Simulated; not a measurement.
**ZnAs2Pb2, from a guessed structure to a relaxed one**

The structure is hexagonal, space group P-6m2 (No. 187). Conventional cell: a = 4.247 Å, b = 4.247 Å, c = 8.625 Å, α = 90.00°, β = 90.00°, γ = 120.00°. Nearest to Pb lie 3 As at 3.01 Å. Nearest to As lie 3 Zn at 2.45 Å. Nearest to As lie 6 Pb at 3.01 Å. Nearest to Zn lie 3 As at 2.45 Å. Farther neighbours are not listed.

```
method               : DFT, PBE, plane-wave PAW, files of the set soft_1, scalar-relativistic, no spin, cell and ions relaxed at zero pressure; PAW set soft_1 (and 1 further level or step)
program              : unnamed code
settings of one run  : cutoff 420 eV, 8×8×4 k-mesh, Fermi-Dirac occupations, smearing width 0.05 eV, PAW set soft 1
cost                 : 2 runs, 54 s in all on 4 threads of Arm Neoverse V1, shared host (the runs of this entry)
notes                : Bands cross the Fermi level, so it is a metal or semimetal at this level. Semilocal functionals can close a small real gap, so this isn’t settled for compounds with anions. Spin-orbit coupling is left out, which can matter for elements this heavy.
space group, relaxed : P-6m2
conventional cell    : a = 4.247, b = 4.247, c = 8.625 Å; α = 90.0°, β = 90.0°, γ = 120.0°
volume per atom      : 26.94 Å³ (guess 21.72)
```

ZnAs2Pb2 relaxes to P-6m2 with a = 4.247, b = 4.247 and c = 8.625 Å. The guessed volume was 19 % too small.

[Logs are printed without paths, hosts, clocks, repeated set-up lines and the standing remarks that a program may print on its own settings, such as how far it seeks lower states.]

[Hosts, paths, dates, database ids (printed as entryN), source tags and the programs' standing remarks are cut or masked in the printed files.]
